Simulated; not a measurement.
# Band gap of CsH (rocksalt (001) film, 3 layers) from density functionals to GW

Aim: the gap of CsH (rocksalt (001) film, 3 layers) at several levels of theory on one structure, with the time that each takes.

Calculated with an electronic-structure code; density functionals, hybrids and G0W0, plane waves, PAW.

**1. The starting structure**

The cell holds 6 atoms: 3 Cs and 3 H. Cell: a = 4.509 Å, b = 4.509 Å, c = 35.300 Å, α = 90.0°, β = 90.0°, γ = 90.0°. It derives from CsH. Vacuum lies along c.

The structure was relaxed with LDA (ions only). The runs that relaxed it are not among those shown. Spin-orbit coupling is left out unless a step names it. The Coulomb interaction is cut off across the vacuum.

The logs state that the PAW files were generated under PBE.

**2. LDA on the 4×4×1 mesh**

Levels along a band path and on the mesh show where this functional puts the band edges.

This step: DFT, LDA, plane waves, PAW; PAW set soft_1.

The input, input.yaml:

```yaml
crystal:
  lattice:
    - [4.5085128368, 0.0, 0.0]
    - [0.0, 4.5085128368, 0.0]
    - [0.0, 0.0, 35.3]
  atoms:
    - { symbol: Cs, position: [0.0, 0.0, 0.4145195011] }
    - { symbol: H, position: [0.5, 0.5, 0.4155817221] }
    - { symbol: Cs, position: [0.5, 0.5, 0.5] }
    - { symbol: H, position: [0.0, 0.0, 0.5] }
    - { symbol: Cs, position: [0.0, 0.0, 0.5854804989] }
    - { symbol: H, position: [0.5, 0.5, 0.5844182779] }
  periodic: [true, true, false]
kpoints:
  mp_grid: { grid: [4, 4, 1] }
  band_path:
    path: [[0, 0, 0], [0.5, 0, 0], [0.5, 0.5, 0], [0, 0.5, 0], [0, 0, 0]]
    npoints: 10
hamiltonian:
  xc: lda
  pseudopotentials: { kind: paw, paw: { folder: soft_1 }, xc_functional: pbe }
scf:
  occupations: { method: fermi_dirac, width: 0.02 }
  n_extra_bands: 6
output:
  eigenvalues: true
  forces: true
  stress: true
  write_density: true
  write_potential: true
  elf: true
  volumetric_format: npy
```

Run with:

```console
$ dft run input.yaml --threads 2 --pin off --max-ram 92160MiB --backend cuda --events-out ev --progress --plain --runs-dir out --devices 1 --max-vram 13GiB
```

Numbers of over 12 decimals in the logs are rounded to 6 here.

The program printed:

```text
scf.n_extra_bands = 6 over 15 filled bands (N_el = 30.0): the run solves 21 bands
GPUs: using 1 of 1 available (devices: 1).
Engine: dft, x86_64-unknown-linux-gnu
Pseudopotentials: kind: paw
Pseudopotential: Cs, paw, valence charge 9, recommended cutoff 420 eV (normal), soft_1/Cs.paw
Pseudopotential: H, paw, valence charge 1, recommended cutoff 420 eV (normal), soft_1/H.paw
Functional definition: SPW92
  exchange = slater_x
  correlation = pw_c
device memory: the entry about to start is reckoned to put 4.0 GiB on a device that reports 47.9 GiB free (of which the cap on the GPU budget leaves the run 13.0 GiB)
GPU FFT provider: cuFFT
GPU libraries: cuBLAS 13.8.2, cuFFT 12.4.0, cuSOLVER 12.3.4
Crystal: 6 atoms, lattice volume = 717.532 Å³
Basis set: ecut = 420 eV, 14101 PW (Γ)
Bands: 21, of which v1, the nominal top of the filled ones, is band 15 counted from 1 (14 counted from 0)
Symmetry: 16 space group operations
Space group: P4/mmm (ITA 123), of the structure as read, at distance tolerance 9.0e-5 Å
k-points: 6 of 16
Non-local potential: Cs, projectors of the file, l = 0: 3, l = 1: 2, l = 2: 2, l = 3: 2
Non-local potential: H, projectors of the file, l = 0: 2, l = 1: 1
PAW form: soft (Blöchl's): semilocal exchange-correlation on the pseudo side does not see the compensation charge
PAW frozen core: Cs, regenerated for the run's functional, and the local potential with it (the file was generated under x = pbe(κ = 0.804, μ = 0.219515), c = pbe(β = 0.066725))
PAW one-centre angular grid: Cs, 194 points (default); XC on 64 Gauss nodes
PAW one-centre angular grid: H, 110 points (default); XC on 64 Gauss nodes
Initial density: superposition of atomic densities (neutral atoms: chi_scale 0, normalization atom)
Initial wavefunctions: pseudopotential atomic-orbital guess
GPU buffer pool allocated for 245760 grid points (all kernels)
GPU transforms: local potential and band sums: pruned to the plane-wave sphere, on 32×32×240
Functional: x = slater, c = lda
SCF iter   1: F=—  HF=-16565.351832 eV  |F-HF|=—  |Δ(HF+E_count)|=         —  Δρ=2.21e-2  dr2=7.01e0  ethr=3.10e-3  ⟨swp⟩=20.7  Hψ=1393  notcnv=0
preconditioner: auto → Resta (q_TF=auto, 1.607 Å⁻¹)  ε∞=1.4  [insulator: Δε(μ)=3.709 eV  Ē_g=10.134 eV  σ=0.020 eV  W_gap=1.00  n_scr=54 (ndim 8)  ℏωp=6.8 eV  f_vac=0.646  D(μ)=0.00/eV (n_scr^D=0)  ε∞_Penn≈1.4  vacuum switching on, ρ_ref=7.4e-3 e/Å³]
SCF iter   2: F=—  HF=-16562.748226 eV  |F-HF|=—  |Δ(HF+E_count)|=    2.60e0  Δρ=4.76e-3  dr2=4.50e-1  ethr=3.10e-3  ⟨swp⟩=3.7  Hψ=326  notcnv=0  defer=9
SCF iter   3: F=—  HF=-16562.635870 eV  |F-HF|=—  |Δ(HF+E_count)|=   1.12e-1  Δρ=2.42e-3  dr2=3.50e-2  ethr=1.50e-3  ⟨swp⟩=2.2  Hψ=214  notcnv=0  defer=9
SCF iter   4: F=—  HF=-16562.640636 eV  |F-HF|=—  |Δ(HF+E_count)|=   4.77e-3  Δρ=5.02e-4  dr2=5.34e-3  ethr=1.17e-4  ⟨swp⟩=3.8  Hψ=240  notcnv=0  defer=9
SCF iter   5: F=—  HF=-16562.639945 eV  |F-HF|=—  |Δ(HF+E_count)|=   6.91e-4  Δρ=1.03e-4  dr2=1.66e-4  ethr=1.78e-5  ⟨swp⟩=3.2  Hψ=221  notcnv=0  defer=9
SCF iter   6: F=—  HF=-16562.639960 eV  |F-HF|=—  |Δ(HF+E_count)|=   1.53e-5  Δρ=2.55e-5  dr2=7.10e-6  ethr=5.54e-7  ⟨swp⟩=3.2  Hψ=249  notcnv=0  defer=9
SCF iter   7: F=—  HF=-16562.640007 eV  |F-HF|=—  |Δ(HF+E_count)|=   4.72e-5  Δρ=4.89e-6  dr2=2.26e-7  ethr=2.37e-8  ⟨swp⟩=2.0  Hψ=205  notcnv=0  defer=9
SCF iter   8: F=-16562.640007 eV  HF=-16562.640007 eV  |F-HF|=1.74e-8  |Δ(HF+E_count)|=   4.63e-8  Δρ=1.11e-6  dr2=2.93e-8  ethr=3.33e-10  ⟨swp⟩=26.2  Hψ=1444  notcnv=0
SCF 1 converged in 8 iterations: F = -16562.640007 eV  dr2 = 2.93e-8
[...]
device memory: the entry about to start is reckoned to put 2.9 GiB on a device that reports 49.6 GiB free (of which the cap on the GPU budget leaves the run 13.0 GiB)
NSCF: frozen V_eff on 41 k-points
WARN: The output density's exchange-correlation potential varies sharply where the density is thin. Do not read a vacuum level from v_tot or v_xc, or from such a field of the output density. On a cell that repeats whose density bears no net charge and no dipole along the vacuum's axis use v_es (v_loc + v_h of the components); under efield.dipole_correction with no amplitude use v_es + v_field, which holds any externa [...]
SCF converged after 8 iterations
Free energy (F): -16562.640007 eV
Harris-Foulkes:  -16562.640007 eV  (|F-HF|=1.74e-8)
Internal energy: -16562.640007 eV  (E = F + TS)
E sigma→0 (E₀):  -16562.640007 eV
Fermi energy:    -2.246055 eV
--- Per-component energies (eV) ---
  E_band       = -385.087414
  E_kinetic    = 469.068381
  E_local      = -24503.697541  (includes V_loc(G=0)·N_el)
  E_nonlocal   = 76.566449
  E_hartree    = 12024.843954
  E_xc         = -559.392238
  E_vxc        = -446.297766  (∫ρ·V_xc dr)
  E_paw        = -14690.802852  (= ΣΔE_a)
  E_vpaw       = -30.394492  (= ΣTr[D̂ρ^β])
  E_aug_tail   = -0.002407  (compensation charges beyond the density's cutoff)
  E_ewald      = 10619.964566
  E_core_change = 0.811679  (= ΣΔE_core)
  E_smearing   = -0.000000  (= −TS)
  E_closure    = 0.000000  (closes the sum)
  Σ components = -16562.640007   (vs F -16562.640007, Δ=0.00e0)
--- Forces (eV/Å), atoms counted from 1 ---
  atom   1  Cs     0.00000000     0.00000000     0.00180004
  atom   2  H      0.00000000     0.00000000    -0.00295184
  atom   3  Cs     0.00000000    -0.00000000     0.00000000
  atom   4  H     -0.00000000     0.00000000     0.00000000
  atom   5  Cs     0.00000000     0.00000000    -0.00180004
  atom   6  H      0.00000000     0.00000000     0.00295184
  max |Σ_I F_I| component: 7.09e-30 eV/Å
--- 2D stress c σ (N/m, compression-positive) ---
       -1.503576       0.000000       0.000000
        0.000000      -1.503576       0.000000
        0.000000       0.000000       0.000000
  P = ½ c Tr σ = -1.5036 N/m
--- Band table (eV; the first three rows and the last of 6) ---
  k-point 0: bands = [... 11 lower, -11.3334, -5.0407, -4.5486, -4.4117, -0.7434 (-0.7447°), -0.7315 (-0.7328°), -0.4657 (-0.4657°), 0.2638, ... 2 higher]
  k-point 1: bands = [... 11 lower, -11.3431, -4.4796, -4.1264, -3.9215, -0.6809 (-0.6810°), -0.5914 (-0.5916°), -0.1021 (-0.1033°), 0.0091 (0.0073°), ... 2 higher]
  k-point 2: bands = [... 11 lower, -11.3663, -3.7867, -3.6725, -3.3064, -1.1734, -1.1703, -0.4975, 0.0461 (0.0461°), ... 2 higher]
  k-point 5: bands = [... 11 lower, -11.5382, -4.5215, -4.4183, -4.0527, -0.2497, -0.2497, 0.5861, 0.5861, ... 2 higher]
  ° read free of the cell's end (the report's vacuum.weakly_bound_levels)
```

Wall time 8.8 s (1 × NVIDIA H100 80GB HBM3 (shared by 6 runs) with 2 threads of AMD EPYC 7R13 (Zen 3), shared host); peak memory 1.1 GiB.

This step gave:

```
filled bands                    : 15
gap                             : 2.133 eV
valence top at                  : X
conduction bottom at            : X
least direct gap                : 2.133 eV
cell height                     : 35.3 Å
thickness between outer atoms   : 6.035 Å
ionisation potential (top face) : 3.306 eV
electron affinity (top face)    : 1.173 eV
```

Over mesh and path the gap is 2.133 eV, direct, at k = (0.500, 0.000, 0.000). The program's warnings for this run: xc potential rough in thin density.

**3. LDA+SOC on the 4×4×1 mesh**

This run has two-component orbitals with spin-orbit coupling.

This step: DFT, LDA with spin-orbit coupling, plane waves, PAW; PAW set soft_1.

The input, input.yaml:

```yaml
crystal:
  lattice:
    - [4.5085128368, 0.0, 0.0]
    - [0.0, 4.5085128368, 0.0]
    - [0.0, 0.0, 35.3]
  atoms:
    - { symbol: Cs, position: [0.0, 0.0, 0.4145195011] }
    - { symbol: H, position: [0.5, 0.5, 0.4155817221] }
    - { symbol: Cs, position: [0.5, 0.5, 0.5] }
    - { symbol: H, position: [0.0, 0.0, 0.5] }
    - { symbol: Cs, position: [0.0, 0.0, 0.5854804989] }
    - { symbol: H, position: [0.5, 0.5, 0.5844182779] }
  periodic: [true, true, false]
kpoints:
  mp_grid: { grid: [4, 4, 1] }
  band_path:
    path: [[0.0, 0.0, 0.0], [0.5, 0.0, 0.0], [0.5, 0.5, 0.0], [0.0, 0.5, 0.0]]
    npoints: 1
hamiltonian:
  xc: lda
  pseudopotentials: { kind: paw_fr, paw: { folder: soft_1 }, xc_functional: pbe }
scf:
  occupations: { method: fixed }
  n_extra_bands: 12
magnetization:
  noncollinear: true
  spin_orbit: true
output:
  eigenvalues: true
  forces: true
  stress: true
```

The program printed:

```text
[...]
GPUs: using 1 of 1 available (devices: 1).
[...]
non-collinear run that drives no moment, with spin-orbit: no starting moment large enough to seed its density (crystal.atoms[].spin), no starting occupations that ask for one, no magnetisation constraint and no magnetic field, so the semilocal B_xc is pinned to zero
[...]
GPU FFT provider: cuFFT
GPU libraries: cuBLAS 13.8.2, cuFFT 12.4.0, cuSOLVER 12.3.4
Crystal: 6 atoms, lattice volume = 717.532 Å³
Basis set: ecut = 420 eV, 14101 PW (Γ)
Bands: 42, of which v1, the nominal top of the filled ones, is band 30 counted from 1 (29 counted from 0)
Symmetry: 16 space group operations + 16 with time reversal
[...]
k-points: 6 of 16
Projection manifold: j_resolved (fully-relativistic pseudo-atomic orbitals)
[...]
atom   5  Cs     0.00000000     0.00000000    -0.00245773
  atom   6  H      0.00000000     0.00000000     0.00223881
  max |Σ_I F_I| component: 5.22e-30 eV/Å
--- 2D stress c σ (N/m, compression-positive) ---
       -1.511197       0.000000       0.000000
        0.000000      -1.511197       0.000000
        0.000000       0.000000       0.000000
  P = ½ c Tr σ = -1.5112 N/m
--- Band table (eV; the first three rows and the last of 6) ---
  k-point 0: bands = [... 26 lower, -4.5501, -4.5501, -4.4120, -4.4120, -0.7459 (-0.7471°), -0.7459 (-0.7471°), -0.7343 (-0.7357°), -0.7343 (-0.7357°), ... 8 higher]
  k-point 1: bands = [... 26 lower, -4.1280, -4.1280, -3.9218, -3.9218, -0.6842 (-0.6843°), -0.6842 (-0.6843°), -0.5922 (-0.5924°), -0.5922 (-0.5924°), ... 8 higher]
  k-point 2: bands = [... 26 lower, -3.6738, -3.6738, -3.3075, -3.3075, -1.1760, -1.1760, -1.1684, -1.1684, ... 8 higher]
  k-point 5: bands = [... 26 lower, -4.4209, -4.4209, -4.0555, -4.0555, -0.2675, -0.2675, -0.2358, -0.2358, ... 8 higher]
  ° read free of the cell's end (the report's vacuum.weakly_bound_levels)
[key lines of the parts left out:]
SCF converged after 8 iterations
Magnetization: |M| = 0.0000 μB,  M = (+0.0000, +0.0000, +0.0000) μB
Free energy (F): -16574.950863 eV
Fermi energy:    -3.307451 eV
```

It took 12 s on 1 × NVIDIA H100 80GB HBM3 (shared by 6 runs) with 2 threads; peak memory 1.1 GiB; 12 s of CPU time.

This step gave:

```yaml
gap: 2.131 eV
valence_top_at: X
conduction_bottom_at: X
least_direct_gap: 2.131 eV
cell_height: 35.3 Å
thickness_between_outer_atoms: 6.035 Å
ionisation_potential_top_face: 3.307 eV
electron_affinity_top_face: 1.176 eV
```

Over mesh and listed points the gap is 2.131 eV, direct, at k = (0.500, 0.000, 0.000). LDA+SOC against LDA: 2.131 − 2.133 = −0.002 eV, with the same mesh, set of files (read in its fully relativistic form for the spin-orbit run) and cutoff, and both edges at the same k points. The spin-orbit run sees mesh and listed points alone, so its gap is an upper bound: the coupling can move an edge off these points, and the change over the zone, its sign included where it is small, is not known.

**4. HSE06 on the 4×4×1 mesh**

HSE06 mixes in a quarter of exact exchange at short range.

This step: DFT, HSE06, plane waves, PAW; PAW set soft_1.

input.yaml, the sections that differ from step 3:

```yaml
hamiltonian:
  xc: hse06
  pseudopotentials: { kind: paw, paw: { folder: soft_1 } }
scf:
  occupations: { method: fixed }
  n_extra_bands: 6
output:
  eigenvalues: true
  write_density: true
  write_potential: true
  elf: true
  volumetric_format: npy
# crystal, kpoints: as in step 3
# magnetization: removed
```

The program printed:

```text
[...]
GPUs: using 1 of 1 available (devices: 1).
[...]
davidson cushion auto → on  (no smearing: the cushion is to keep the highest requested band from converging to the state above it; pin scf.eigensolver.cushion to override)
[...]
GPU FFT provider: cuFFT
GPU libraries: cuBLAS 13.8.2, cuFFT 12.4.0, cuSOLVER 12.3.4
Crystal: 6 atoms, lattice volume = 717.532 Å³
Basis set: ecut = 420 eV, 14101 PW (Γ)
[...]
k-point 0: bands = [... 11 lower, -12.1544, -5.3607, -4.9612, -4.7638, -0.5091, -0.4992, 0.4603, 0.6159, ... 2 higher]
  k-point 1: bands = [... 11 lower, -12.1641, -4.8107, -4.5329, -4.2746, -0.2073, -0.1908, 0.5836, 0.7105, ... 2 higher]
  k-point 2: bands = [... 11 lower, -12.1868, -4.1926, -4.0720, -3.7102, -0.3218, -0.3114, 0.3138, 0.6588, ... 2 higher]
  k-point 5: bands = [... 11 lower, -12.3674, -4.9419, -4.8362, -4.4652, 0.6515, 0.6515, 1.4098, 1.4098, ... 2 higher]
  the weakly bound empty levels are not read free of the cell's end (exact_exchange)
[key lines of the parts left out:]
Free energy (F): -17076.042982 eV
Fermi energy:    -3.710222 eV
```

It took 30 s on 1 × NVIDIA H100 80GB HBM3 (shared by 6 runs) with 2 threads; peak memory 1.7 GiB.

Numbers from this step:

```yaml
gap: 3.201 eV
valence_top_at: X
conduction_bottom_at: Γ
least_direct_gap: 3.388 eV
ionisation_potential_top_face: 3.710 eV
electron_affinity_top_face: 0.5090 eV
exact_exchange_fraction: 0.25
```

Over mesh and listed points the gap is 3.201 eV, from k = (0.500, 0.000, 0.000) to k = Γ. The least direct gap found is 3.388 eV, at k = (0.500, 0.000, 0.000). HSE06 against LDA: 3.201 − 2.133 = +1.068 eV. Mesh, set of files and cutoff are the same, but the conduction bottom lies at another k point, so this need not be the shift of one pair of states. The program's warnings for this run: xc potential rough in thin density.

(Continued in part 2 of 2.)

[Paths, hosts, dates, memory and timing lines, banners, echoed tables and standing remarks are left out of the program output.]

[Logs are printed without paths, hosts, clocks, repeated set-up lines and the standing remarks that a program may print on its own settings, such as how far it seeks lower states.]

[Runs of the session that timed out or met a known fault of the program may be left out.]

[Cells called generated may have been cut or substituted from an entry of the Crystallography Open Database or the Materials Project.]

[Hosts, paths, dates, database ids (printed as entryN), source tags and the programs' standing remarks are cut or masked in the printed files.]
